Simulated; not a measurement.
**3-layer puckered GeSe (AA) in a perpendicular field**

What dipole does a perpendicular field induce in the 3-layer puckered GeSe (AA), and does the gap follow? A positive field points along +c.

Program: an electronic-structure code. Level of theory: plane-wave DFT, PBE-D3(BJ), built-in PAW. Results are calculated unless marked as measured.

Most raw output is cut from this account.

### Step 1. Set-up

The cell holds 12 atoms: 6 Ge and 6 Se. Cell: a = 4.260 Å, b = 3.980 Å, c = 58.588 Å, α = 90.0°, β = 90.0°, γ = 90.0°. Regions: layer 1: puckered GeSe, 4 atoms (2 Ge and 2 Se); layer 2: puckered GeSe, 4 atoms (2 Ge and 2 Se); layer 3: puckered GeSe, 4 atoms (2 Ge and 2 Se). Vacuum lies along c.

Structure file:

```cif
data_structure
_symmetry_space_group_name_H-M 'P 1'
_symmetry_Int_Tables_number 1
_cell_length_a 4.2600
_cell_length_b 3.9800
_cell_length_c 58.5880
_cell_angle_alpha 90.000
_cell_angle_beta 90.000
_cell_angle_gamma 90.000
_cell_volume 993.35
loop_
_atom_site_label
_atom_site_type_symbol
_atom_site_fract_x
_atom_site_fract_y
_atom_site_fract_z
_atom_site_occupancy
Ge1 Ge 0.06000 0.00000 0.38233 1
Se2 Se 0.44000 0.50000 0.38404 1
Se3 Se 0.94000 0.00000 0.42493 1
Ge4 Ge 0.56000 0.50000 0.42664 1
Ge5 Ge 0.06000 0.00000 0.47785 1
Se6 Se 0.44000 0.50000 0.47955 1
Se7 Se 0.94000 0.00000 0.52045 1
Ge8 Ge 0.56000 0.50000 0.52215 1
Ge9 Ge 0.06000 0.00000 0.57336 1
Se10 Se 0.44000 0.50000 0.57507 1
Se11 Se 0.94000 0.00000 0.61596 1
Ge12 Ge 0.56000 0.50000 0.61767 1
```

### Step 2. Relaxation

The starting cell is a guess, so the in-plane lattice and the atoms are relaxed first, with the slab cut off from its images along the normal.

input.yaml reads:

```yaml
crystal:
  lattice:
    - [4.26, 0.0, 0.0]
    - [0.0, 3.98, 0.0]
    - [0.0, 0.0, 58.5880000009]
  atoms:
    - { symbol: Ge, position: [0.06, 0.0, 0.3823308527] }
    - { symbol: Se, position: [0.44, 0.5, 0.3840376869] }
    - { symbol: Se, position: [0.94, 0.0, 0.4249334335] }
    - { symbol: Ge, position: [0.56, 0.5, 0.4266402676] }
    - { symbol: Ge, position: [0.06, 0.0, 0.4778452926] }
    - { symbol: Se, position: [0.44, 0.5, 0.4795521267] }
    - { symbol: Se, position: [0.94, 0.0, 0.5204478733] }
    - { symbol: Ge, position: [0.56, 0.5, 0.5221547074] }
    - { symbol: Ge, position: [0.06, 0.0, 0.5733597324] }
    - { symbol: Se, position: [0.44, 0.5, 0.5750665665] }
    - { symbol: Se, position: [0.94, 0.0, 0.6159623131] }
    - { symbol: Ge, position: [0.56, 0.5, 0.6176691473] }
  periodic: [true, true, false]
kpoints:
  mp_grid: { grid: [8, 8, 1] }
hamiltonian:
  xc: pbe
  dispersion: d3bj
scf:
  occupations: { method: fermi_dirac, width: 0.05 }
  convergence: { dr2_threshold: 1.0e-09 }
relax:
  f_tol: 0.004
  max_steps: 90
  cell: {}
output:
  write_potential: true
  write_density: true
  volumetric_format: npy
```

Run with:

```console
$ dft run input.yaml --threads 4 --pin off --max-ram 16384MiB --backend cpu --events-out ev --progress --plain --runs-dir out
```

Wall time 15 min (4 threads of Arm Neoverse V1, shared host); peak memory 3.6 GiB.

Step by step:

```tsv
step	energy less that of the first step (eV)	largest force component (eV/Å)	volume (Å³)
1	0.0000	0.5844	993.35
2	-0.3449	0.1802	987.47
3	-0.3780	0.0564	989.53
4	-0.3863	0.0406	983.60
5	-0.3875	0.0259	983.86
6	-0.3869	0.0456	982.81
7	-0.3884	0.0041	983.29
8	-0.3885	0.0045	982.97
9	-0.3885	0.0005	983.08
10*	-0.3882	0.0005	983.08
```

Relaxation steps marked * repeat the geometry before them on a plane-wave basis chosen anew for their cell, so energy and pressure can jump there. Relaxation step 6 was tried and not accepted.

Forces are held to the 4 operations that the run works with; a distortion that breaks them can't arise in this run.

```tsv
cell as run	before	after	change
a (Å)	4.260	4.255	-0.1 %
b (Å)	3.980	3.943	-0.9 %
```

The atoms that moved most (Å, along periodic axes as changes of fractional coordinates times the final cell, across vacuum about the mean position):

```tsv
atom	dx	dy	dz	length
Se2	0.063	0.000	-0.324	0.330
Se11	0.063	0.000	0.324	0.330
Ge4	-0.085	0.000	-0.239	0.254
Ge9	-0.085	0.000	0.239	0.254
Se7	0.063	0.000	0.149	0.162
Se6	0.063	0.000	-0.149	0.162
Ge12	-0.057	0.000	0.132	0.144
Ge1	-0.057	0.000	-0.132	0.144
```

The lattice constant a goes from 4.260 to 4.255 Å.

### Step 3. Atoms held, field 0, start network

A sawtooth potential applies the field, turning back in the middle of the vacuum. With the dipole correction the typed value is the field outside the slab. The induced dipole is small, so the SCF threshold is tight.

The cell differs from the one that the last finished run ended in (c 58.588 → 32.236 Å).

input.yaml reads:

```yaml
crystal:
  lattice:
    - [4.2552275017, 0.0, 0.0]
    - [0.0, 3.9432845083, 0.0]
    - [0.0, 0.0, 32.2361973968]
  atoms:
    - { symbol: Ge, position: [0.0466518348, 0.0, 0.2820529134] }
    - { symbol: Se, position: [0.4548566614, 0.5, 0.279189257] }
    - { symbol: Se, position: [0.9593498835, 0.0, 0.361392128] }
    - { symbol: Ge, position: [0.539943319, 0.5, 0.359265412] }
    - { symbol: Ge, position: [0.0442785788, 0.0, 0.460039849] }
    - { symbol: Se, position: [0.4549197226, 0.5, 0.4582233287] }
    - { symbol: Se, position: [0.9549197226, 0.0, 0.5417766713] }
    - { symbol: Ge, position: [0.5442785788, 0.5, 0.539960151] }
    - { symbol: Ge, position: [0.039943319, 0.0, 0.640734588] }
    - { symbol: Se, position: [0.4593498835, 0.5, 0.638607872] }
    - { symbol: Se, position: [0.9548566614, 0.0, 0.720810743] }
    - { symbol: Ge, position: [0.5466518348, 0.5, 0.7179470866] }
kpoints:
  mp_grid: { grid: [10, 12, 1] }
  band_path:
    path:
      - [0, 0, 0]
      - [0.5, 0, 0]
      - [0.5, 0.5, 0]
      - [0, 0, 0]
      - [0, 0.5, 0]
      - [0.5, 0.5, 0]
    npoints: 16
hamiltonian:
  xc: pbe
  dispersion: d3bj
scf:
  occupations: { method: fermi_dirac, width: 0.02585 }
  convergence: { dr2_threshold: 1.0e-10 }
efield:
  axis: 3
  dipole_correction: true
  ramp_position: 0.97
  ramp_width: 0.06
  amplitude: 0
output:
  dos: { projected: true, e_range: [-6, 5] }
  write_potential: true
  write_density: true
  volumetric_format: npy
  elf: true
```

Wall time 3.5 min (4 threads); peak memory 3.7 GiB; 14 min of CPU time.

Numbers from this step:

```
dipole along the normal            : -9.86e-7 e·Å
gap along the path                 : 0.8421 eV
smallest direct gap along the path : 1.012 eV
ionisation energy, upper face      : 4.586 eV
electron affinity, upper face      : 3.744 eV
gap, the smaller of path and mesh  : 0.8421 eV
```

Running mean over a fixed 2.5 Å (it still follows the layers) of the planar mean; the ramp of the sawtooth is left out. Electron's electrostatic potential energy less the Fermi level against z:

```tsv
z (Å)	electron's electrostatic potential energy less the Fermi level (eV)
4	4.14
5	4.14
6	4.10
7	3.33
8	-0.886
9	-3.66
10	-3.89
11	-3.90
12	-3.47
13	-0.893
14	-2.41
15	-3.83
16	-3.63
17	-3.80
18	-3.10
19	-0.780
20	-2.97
21	-3.90
22	-3.93
23	-3.77
24	-1.96
25	2.62
26	4.06
27	4.14
28	4.14
```

The density of states has structure finer than the step of the table below, so its rows give means over 0.25 eV, whole bins alone (the curve runs from -6 to 2.38 eV). Peaks (eV: height): -3.960: 11.6, -3.740: 17.1, -3.160: 11.8, -2.770: 12.7, -1.230: 10.9, 0.860: 11.3, 1.440: 11.6.

Density of states against energy, zero at the Fermi level of the run, which the smearing sets inside the gap; means over each step:

```tsv
energy (eV)	density of states (states/eV a cell)
-5.75	0
-5.50	1.77
-5.25	4.74
-5.00	4.89
-4.75	4.64
-4.50	6.66
-4.25	6.71
-4.00	10.5
-3.75	10.5
-3.50	8.61
-3.25	9.82
-3.00	10.6
-2.75	9.94
-2.50	10.1
-2.25	5.97
-2.00	4.50
-1.75	7.69
-1.50	8.47
-1.25	8.37
-1.00	6.68
-0.75	3.09
-0.50	0.308
-0.25	0
0.00	0
0.25	0
0.50	0.724
0.75	4.63
1.00	5.66
1.25	7.98
1.50	9.12
1.75	8.90
2.00	9.22
2.25	9.22
```

Projected DOS per atom over height of the atomic layer and energy from the Fermi level. Layers: GeSe GeSe GeSe GeSe GeSe GeSe from below.

Values in states/eV, 22 rows by 6 columns, each cell a mean:
```
0.74 0.68 0.66 0.66 0.68 0.74
0.79 0.66 0.72 0.72 0.66 0.79
0.73 0.74 0.68 0.68 0.74 0.73
0.49 0.49 0.54 0.54 0.49 0.49
0.17 0.20 0.28 0.28 0.20 0.17
0.00 0.00 0.00 0.00 0.00 0.00
0.00 0.00 0.00 0.00 0.00 0.00
0.05 0.03 0.02 0.02 0.03 0.05
0.42 0.37 0.43 0.43 0.37 0.42
0.80 0.63 0.60 0.60 0.63 0.80
0.72 0.62 0.65 0.65 0.62 0.72
0.39 0.37 0.46 0.46 0.37 0.39
0.79 0.72 0.58 0.58 0.72 0.79
0.86 0.79 0.81 0.81 0.79 0.86
0.79 0.81 0.95 0.95 0.81 0.79
0.75 0.76 0.75 0.75 0.76 0.75
0.83 0.89 0.83 0.83 0.89 0.83
0.56 0.62 0.52 0.52 0.62 0.56
0.40 0.47 0.48 0.48 0.47 0.40
0.33 0.42 0.49 0.49 0.42 0.33
0.17 0.25 0.25 0.25 0.25 0.17
0.00 0.00 0.00 0.00 0.00 0.00
```
Columns: height of the atomic layer (Å) from 9.05 to 23.2 (not evenly spaced); rows upwards: energy from the Fermi level (eV) from -5.96 to 2.32.

Electronic bands along the path, in eV, zero at the Fermi level of the run, which the smearing sets inside the gap:

```tsv
point	band 87	band 88	band 89	band 90	band 91	band 92	band 93	band 94
Γ	-2.29	-1.77	-1.21	-1.16	1.07	1.41	2.11	2.28
halfway	-1.38	-1.30	-1.16	-1.10	0.83	1.57	1.64	1.69
X	-0.84	-0.84	-0.74	-0.74	0.79	0.79	0.94	0.94
halfway	-2.05	-2.05	-1.58	-1.58	1.58	1.58	2.58	2.58
S	-2.44	-2.44	-1.58	-1.58	1.89	1.89	2.68	2.68
halfway	-1.59	-1.28	-1.06	-0.75	0.78	1.20	1.33	1.42
Γ	-2.29	-1.77	-1.21	-1.16	1.07	1.41	2.11	2.28
halfway	-1.55	-1.45	-1.30	-0.96	0.75	1.46	1.60	1.61
Y	-1.29	-1.29	-0.97	-0.97	0.48	0.48	0.81	0.81
halfway	-2.26	-2.26	-1.56	-1.56	1.52	1.52	2.38	2.38
S	-2.44	-2.44	-1.58	-1.58	1.89	1.89	2.68	2.68
```

Valence density in the ca plane at fractional y = 0.000, with atoms of Ge and Se within 0.2 Å of it. It is the smooth field of the valence electrons, not physical close to the nuclei.

Ten steps, logarithmic in the rise over the least value, from '0' (0 e/Å³) to '9' (42 e/Å³), each cell a mean:
```
00000000000000000000135421126984100024642112
00000000000000000000011110114552100011111011
00000000000000000000000000011221000000000001
00000000000000000000000000000100000000000000
00000000000000000000000000000000000000000000
00000000000000000000000000000000000000000000
00000000000000000000000000000000000000000000
00000000000000000000001000000000000000100000
00000000000000000000123210001111000012321000
00000000000000000000258631112432100126862111
00000000000000000001269831126874100137973112
```
Columns run along c (16.0 Å, from fractional 0.03 to 0.53 of the cell), rows up along a (4.3 Å). Atoms in or near the plane, at fractional coordinates: Ge at (0.28, 0.05), Se at (0.36, 0.96), Ge at (0.46, 0.04).

Electrostatic potential energy in the ca plane at fractional y = 0.000, with atoms of Ge and Se within 0.2 Å of it. With pseudopotentials it is smooth inside the atoms' cores, unlike the true potential.

Ten even steps from '0' (-31 eV) to '9' (7 eV), each cell a mean:
```
99999999999999999998510037735763699840004774
99999999999999999999864578853443799975457885
99999999999999999999988899986457999998889998
99999999999999999999999999999889999999999999
99999999999999999999999999999999999999999999
99999999999999999999999999999999999999999999
99999999999999999999999999999999999999999999
99999999999999999999876789999999999987678999
99999999999999999998621158987678999862125899
99999999999999999997300016863335899720002787
99999999999999999997300016744663699720002674
```
Columns run along c (16.0 Å, from fractional 0.03 to 0.53 of the cell; values clipped at the 3rd and 97th percentile), rows up along a (4.3 Å). Atoms in or near the plane, at fractional coordinates: Ge at (0.28, 0.05), Se at (0.36, 0.96), Ge at (0.46, 0.04).

ELF in the ca plane at fractional y = 0.000, with atoms of Ge and Se within 0.2 Å of it. It is the smooth field of the valence electrons, not physical close to the nuclei.

Values, 6 rows by 16 columns, each cell a mean:
```
0.00 0.00 0.00 0.00 0.00 0.04 0.52 0.63 0.36 0.56 0.50 0.69 0.36 0.49 0.37 0.62
0.00 0.00 0.00 0.00 0.00 0.00 0.10 0.38 0.31 0.28 0.66 0.58 0.13 0.37 0.26 0.36
0.00 0.00 0.00 0.00 0.00 0.00 0.01 0.04 0.05 0.05 0.20 0.13 0.02 0.05 0.05 0.07
0.00 0.00 0.00 0.00 0.00 0.00 0.02 0.12 0.16 0.07 0.12 0.08 0.03 0.14 0.14 0.06
0.00 0.00 0.00 0.00 0.00 0.01 0.17 0.38 0.27 0.32 0.64 0.59 0.17 0.33 0.28 0.35
0.00 0.00 0.00 0.00 0.00 0.04 0.52 0.41 0.11 0.57 0.61 0.76 0.37 0.25 0.19 0.63
```
Columns run along c (16.0 Å, from fractional 0.03 to 0.53 of the cell), rows up along a (4.3 Å). Atoms in or near the plane, at fractional coordinates: Ge at (0.28, 0.05), Se at (0.36, 0.96), Ge at (0.46, 0.04).

The gap is 0.84 eV, with the valence edge 4.59 eV and the conduction edge 3.74 eV under the upper vacuum level.

### Step 4. Single point, field 0.05 V/Å

Changes to input.yaml since step 3:

```diff
@@ -40,5 +40,4 @@
   ramp_width: 0.06
-  amplitude: 0
+  amplitude: 0.05
 output:
-  dos: { projected: true, e_range: [-6, 5] }
   write_potential: true
@@ -46,2 +45 @@
   volumetric_format: npy
-  elf: true
```

Elapsed: 3.7 min, on 4 threads; peak memory 3 GiB; 15 min of CPU time.

The dipole is 0.0746 e·Å, and the gap 0.830 eV.

### Step 5. Atoms held, field -0.05 V/Å

Changes to input.yaml since step 4:

```diff
@@ -40,3 +40,3 @@
   ramp_width: 0.06
-  amplitude: 0.05
+  amplitude: -0.05
 output:
```

Wall time 3.7 min (4 threads); peak memory 3 GiB; 15 min of CPU time.

The dipole is -0.0746 e·Å, and the gap 0.830 eV.

### Step 6. Atoms held, field 0.1 V/Å

Changes to input.yaml since step 5:

```diff
@@ -38,5 +38,5 @@
   dipole_correction: true
-  ramp_position: 0.97
-  ramp_width: 0.06
-  amplitude: -0.05
+  ramp_position: 0.9659
+  ramp_width: 0.0682
+  amplitude: 0.1
 output:
```

Run time: 3.6 min. Hardware: 4 threads; peak memory 3 GiB.

The dipole is 0.149 e·Å, and the gap 0.811 eV.

### Step 7. Atoms held, field -0.1 V/Å

Changes to input.yaml since step 6:

```diff
@@ -40,3 +40,3 @@
   ramp_width: 0.0682
-  amplitude: 0.1
+  amplitude: -0.1
 output:
```

Wall time 3.6 min (4 threads); peak memory 3 GiB.

The dipole is -0.149 e·Å, and the gap 0.811 eV.

### Step 8. Single point, field 0.2 V/Å

Changes to input.yaml since step 7:

```diff
@@ -40,3 +40,3 @@
   ramp_width: 0.0682
-  amplitude: -0.1
+  amplitude: 0.2
 output:
```

It took 3.7 min on 4 threads; peak memory 3 GiB.

The dipole is 0.299 e·Å, and the gap 0.767 eV.

### Step 9. Single point, field -0.2 V/Å

Changes to input.yaml since step 8:

```diff
@@ -40,3 +40,3 @@
   ramp_width: 0.0682
-  amplitude: 0.2
+  amplitude: -0.2
 output:
```

Wall time 3.7 min (4 threads); peak memory 3 GiB.

The dipole is -0.299 e·Å, and the gap 0.767 eV.

### Step 10. Atoms held, field 0.3 V/Å

Changes to input.yaml since step 9:

```diff
@@ -38,5 +38,5 @@
   dipole_correction: true
-  ramp_position: 0.9659
-  ramp_width: 0.0682
-  amplitude: -0.2
+  ramp_position: 0.9636
+  ramp_width: 0.0727
+  amplitude: 0.3
 output:
```

Wall time 3.8 min (4 threads); peak memory 3 GiB.

The dipole is 0.448 e·Å, and the gap 0.719 eV.

### Step 11. Atoms held, field -0.3 V/Å

Changes to input.yaml since step 10:

```diff
@@ -40,3 +40,3 @@
   ramp_width: 0.0727
-  amplitude: 0.3
+  amplitude: -0.3
 output:
```

The job ended after 3.8 min (4 threads; peak memory 3 GiB; 15 min of CPU time).

The dipole is -0.448 e·Å, and the gap 0.719 eV.

### Step 12. Atoms held, field 0.4 V/Å

Changes to input.yaml since step 11:

```diff
@@ -38,5 +38,5 @@
   dipole_correction: true
-  ramp_position: 0.9636
-  ramp_width: 0.0727
-  amplitude: -0.3
+  ramp_position: 0.9349
+  ramp_width: 0.1303
+  amplitude: 0.4
 output:
```

Wall time 3.8 min (4 threads); peak memory 3 GiB.

The dipole is 0.598 e·Å, and the gap 0.667 eV.

### Step 13. Single point, field -0.4 V/Å

Changes to input.yaml since step 12:

```diff
@@ -40,3 +40,3 @@
   ramp_width: 0.1303
-  amplitude: 0.4
+  amplitude: -0.4
 output:
```

Run time: 3.7 min. Hardware: 4 threads; peak memory 3 GiB; 15 min of CPU time.

The dipole is -0.598 e·Å, and the gap 0.667 eV.

### Step 14. Response, atoms held

This step: plane-wave DFT, PBE-D3(BJ), built-in PAW; response to a field along the normal, atoms held.

The dipoles give the slope, and the difference of two potentials shows where the field is screened.

This step gave:

```yaml
equivalent_conductor_thickness_p_eps_0ae: 16.10 Å
distance_between_the_outer_atoms: 14.24 Å
```

Dipole of the cell against applied field:

```tsv
applied field (V/Å)	dipole of the cell (e·Å)
-0.400	-0.598
-0.300	-0.448
-0.200	-0.299
-0.100	-0.149
-0.050	-0.0746
0.000	-9.9e-7
0.050	0.0746
0.100	0.149
0.200	0.299
0.300	0.448
0.400	0.598
```

Local field over the applied field, running mean. From the potentials at -0.05 and 0.05 V/Å; running mean over 2.8 Å. Local field over applied field against z:

```tsv
z (Å)	local field over applied field
5	0.992
6	0.946
7	0.735
8	0.398
9	0.120
10	0.0298
11	0.0245
12	0.0763
13	0.103
14	0.0942
15	0.0369
16	0.0228
17	0.0272
18	0.0831
19	0.103
20	0.0894
21	0.0303
22	0.0293
23	0.0774
24	0.325
25	0.656
26	0.917
27	0.988
28	0.999
```

Electrons, planar mean, per unit field. The induced electron density by z:

z (Å), induced electron density (e/Å³ per V/Å) and a bar from the least value:
```
      4.5    0.00001 ##############
      5.0    0.00003 ##############
      5.5    0.00008 ###############
      6.0    0.00022 ###############
      6.5    0.00058 #################
      7.0    0.00140 ####################
      7.5    0.00296 ##########################
      8.0    0.00407 ##############################
      8.5    0.00169 #####################
      9.0   -0.00045 #############
      9.5    0.00003 ##############
     10.0    0.00013 ###############
     10.5   -0.00012 ##############
     11.0    0.00012 ###############
     11.5    0.00036 ################
     12.0   -0.00041 #############
     12.5   -0.00159 ########
     13.0   -0.00059 ############
     13.5    0.00093 ##################
     14.0    0.00147 ####################
     14.5    0.00011 ###############
     15.0   -0.00023 #############
     15.5   -0.00015 ##############
     16.0   -0.00003 ##############
     16.5    0.00010 ###############
     17.0    0.00020 ###############
     17.5    0.00024 ###############
     18.0   -0.00092 ###########
     18.5   -0.00144 #########
     19.0   -0.00015 ##############
     19.5    0.00130 ###################
     20.0    0.00121 ###################
     20.5   -0.00023 #############
     21.0   -0.00029 #############
     21.5    0.00007 ###############
     22.0    0.00003 ##############
     22.5   -0.00022 #############
     23.0    0.00033 ################
     23.5   -0.00020 ##############
     24.0   -0.00346 #
     24.5   -0.00373 
     25.0   -0.00206 ######
     25.5   -0.00088 ###########
     26.0   -0.00035 #############
     26.5   -0.00013 ##############
     27.0   -0.00004 ##############
     27.5   -0.00002 ##############
     28.0   -0.00001 ##############
```

The smaller of the gaps on the path and on the k-mesh, counted as 0 under 0.03 eV. Gap against applied field:

```tsv
applied field (V/Å)	gap (eV)
-0.400	0.667
-0.300	0.719
-0.200	0.767
-0.100	0.811
-0.050	0.830
0.000	0.842
0.050	0.830
0.100	0.811
0.200	0.767
0.300	0.719
0.400	0.667
```

By hand: between -0.05 and 0.05 V/Å the dipole changes by 0.1493 e·Å, a slope of 1.493 e·Å²/V. A perfect conductor of thickness t has p = ε₀AEt, so t = 180.95 × 1.493 / 16.780 = 16.10 Å (e/ε₀ = 180.95 V·Å, A in Å²).

The induced dipole is that of a conductor 16.10 Å thick.

### Step 15. What came out

- gap without field: 0.842 eV
- ionisation energy, upper face: 4.59 eV
- electron affinity, upper face: 3.74 eV
- equivalent conductor thickness, atoms held: 16.1 Å

**Reading.** The induced dipole equals that of a perfect conductor 16.10 Å thick, while the outer atoms lie 14.24 Å apart; an out-of-plane ε follows only once a thickness t is chosen, by 1 − 1/ε = 16.10 Å / t. The gap goes from 0.84 eV to 0.67 eV at -0.4 V/Å. With the field reversed the gap is 0.67 eV at 0.4 V/Å. Semilocal functionals give gaps that are too small, and excitons are not included. Spin-orbit coupling is left out.

[Logs are printed without paths, hosts, clocks, repeated set-up lines and the standing remarks that a program may print on its own settings, such as how far it seeks lower states.]

[Hosts, paths, dates, database ids (printed as entryN), source tags and the programs' standing remarks are cut or masked in the printed files.]

[Maps of the electrostatic potential energy from the program leave out the sawtooth potential of an applied field or a dipole correction, so their vacuum need not be flat; planar profiles and work functions include it.]

[The density of states shown here was stored with 400 of the rows of the run's finer table, so its peaks can read low, often by over a quarter, or be missed, and its means over a window can be off by a tenth or more.]
